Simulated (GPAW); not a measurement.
## Y2CO2 MXene monolayer: dipole along the normal against field, fitted and tested on a withheld row

System: Y2CO2 MXene monolayer, 2 O, 2 Y and 1 C in the cell. Cell as run: a = 3.489, b = 3.489, c = 21.129 Å, angles 90.0, 90.0, 120.0°, 5 atoms. From the study “Screening of a field by Y2CO2 MXene monolayer”.

Method: GPAW, PAW setups; layer in a repeated cell with vacuum, relaxation of atoms and in-plane cell; induced dipole against applied field (GPAW 26.7.0). Settings shared by all rows: cutoff 500 eV. The layer's cell and atoms come from the relaxation; spin-orbit coupling and temperature are left out.

Results; the value marked ? is withheld:

| field (V/Å) | dipole along the normal (e·Å) |
| --- | --- |
| -0.2 | -0.0700 |
| -0.1 | -0.0350 |
| -0.05 | ? |
| 0 | 0.0006 |
| 0.05 | 0.0175 |
| 0.1 | 0.0350 |
| 0.2 | 0.0700 |
| 0.3 | 0.1050 |

Q: What dipole along the normal should the row at field = -0.05 V/Å hold? Fit a suitable law to the other rows.

**Law.** In a weak field the induced dipole is proportional to the field, so the points should lie on a straight line whose intercept is the permanent dipole. In symbols, p = c0 + c1 F, with dipole along the normal in e·Å.

**Fit.** Least squares on 7 rows: the means are 0.05 for F and 0.0175857 for the value; the sums about the means are Sxx = 0.175 and Sxy = 0.06122. So c1 = Sxy/Sxx = 0.349829 and c0 = 0.0175857 − c1 × 0.05 = 9.4286e-5.

| field (V/Å) | computed | fit | computed − fit |
| --- | --- | --- | --- |
| -0.2 | -0.0700 | -0.06987 | -0.00013 |
| -0.1 | -0.0350 | -0.03489 | -0.00011 |
| 0 | 0.0006 | 0.00009 | 0.00051 |
| 0.05 | 0.0175 | 0.01759 | -0.00009 |
| 0.1 | 0.0350 | 0.03508 | -0.00008 |
| 0.2 | 0.0700 | 0.07006 | -0.00006 |
| 0.3 | 0.1050 | 0.10504 | -0.00004 |

The slope, 0.35 e Å²/V, is the response of the cell; times 14.40 eV Å it is a polarisability volume α of 5.04 Å³. Over the cell's area of 10.54 Å², 4πα/A = 6 Å, which in a slab model is d (1 − 1/ε).

**Prediction.** At field = -0.05 V/Å the law predicts -0.01740 e·Å. The computed value is -0.0175 e·Å, 0.00010 below the prediction. The row lies between fitted rows, so this is an interpolation. The miss is smaller than the rms residual of the fit, 0.00021.

Wall times in the study that this comes from, which may hold more runs than are used here (GPAW, whole script, PBE, Y2CO2, 5 atoms, k-mesh 9×9, cutoff 500 eV): 8 runs, 22 to 64 s each, on 1 thread of Intel Xeon Platinum 8581C at 2.30GHz (Emerald Rapids), shared host.

[Hosts, paths, dates, database ids (printed as entryN), source tags and the programs' standing remarks are cut or masked in the printed files.]
